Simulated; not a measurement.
Consider Ge wire along [110], 8 atoms a period, H-terminated.

The structure is that after relaxation.

The cell holds 16 atoms: 8 H and 8 Ge. Cell: a = 15.801 Å, b = 13.420 Å, c = 4.140 Å, α = 90.0°, β = 90.0°, γ = 90.0°. Vacuum lies along a and b. The structure's axis is c.

```xyz
16
Lattice="15.8010 0.0000 0.0000 0.0000 13.4200 0.0000 0.0000 0.0000 4.1404" Properties=species:S:1:pos:R:3
H     3.4668    5.4639    0.0000
Ge    4.3877    6.7102    0.0000
Ge    8.5859    4.7293    0.0000
H     9.4843    3.4588    0.0000
Ge   10.0470    6.7102    0.0000
Ge    5.7543    6.7102    2.0702
H     6.3170    3.4588    2.0702
H     6.3170    9.9616    2.0702
Ge    7.2154    4.7293    2.0702
Ge    7.2154    8.6911    2.0702
Ge   11.4136    6.7102    2.0702
H    12.3345    5.4639    2.0702
H    12.3345    7.9565    2.0702
H     3.4668    7.9565    0.0000
Ge    8.5859    8.6911    0.0000
H     9.4843    9.9616    0.0000
```

Method: DFT PBE, plane waves, PAW; relaxation at a fixed period. Run with stretch 1.02, cutoff 420 eV, 1×1×15 k-mesh, Fermi-Dirac occupations, smearing width 0.05 eV, PAW set soft 2. Values taken over the cell's volume include its vacuum.

Give the electronic bands at this level of theory.

The 120 valence electrons fill 60 bands exactly, which allows a gap. On this path the gap is direct, 1.90 eV, with the valence top at Γ and the conduction bottom at Γ.

Electronic bands along the path, in eV, zero at the Fermi level; v1 is the highest filled band, c1 the lowest empty one:

| point | v4 | v3 | v2 | v1 | c1 | c2 | c3 | c4 |
| --- | --- | --- | --- | --- | --- | --- | --- | --- |
| Γ | -1.79 | -1.76 | -1.60 | -0.93 | 0.97 | 1.00 | 1.02 | 1.05 |
| halfway | -2.33 | -2.29 | -2.19 | -1.93 | 2.19 | 2.45 | 2.48 | 2.52 |
| Z | -2.53 | -2.53 | -2.53 | -2.53 | 2.12 | 2.12 | 2.35 | 2.35 |

Cost of the run (relaxation of atoms and bands, PBE, GeH, 16 atoms, k-mesh 1×1×15, cutoff 420 eV): 43 s of wall time on 4 threads of AMD EPYC 7R13 (Zen 3), shared host.

[Logs are printed without paths, hosts, clocks, repeated set-up lines and the standing remarks that a program may print on its own settings, such as how far it seeks lower states.]

[Hosts, paths, dates, database ids (printed as entryN), source tags and the programs' standing remarks are cut or masked in the printed files.]
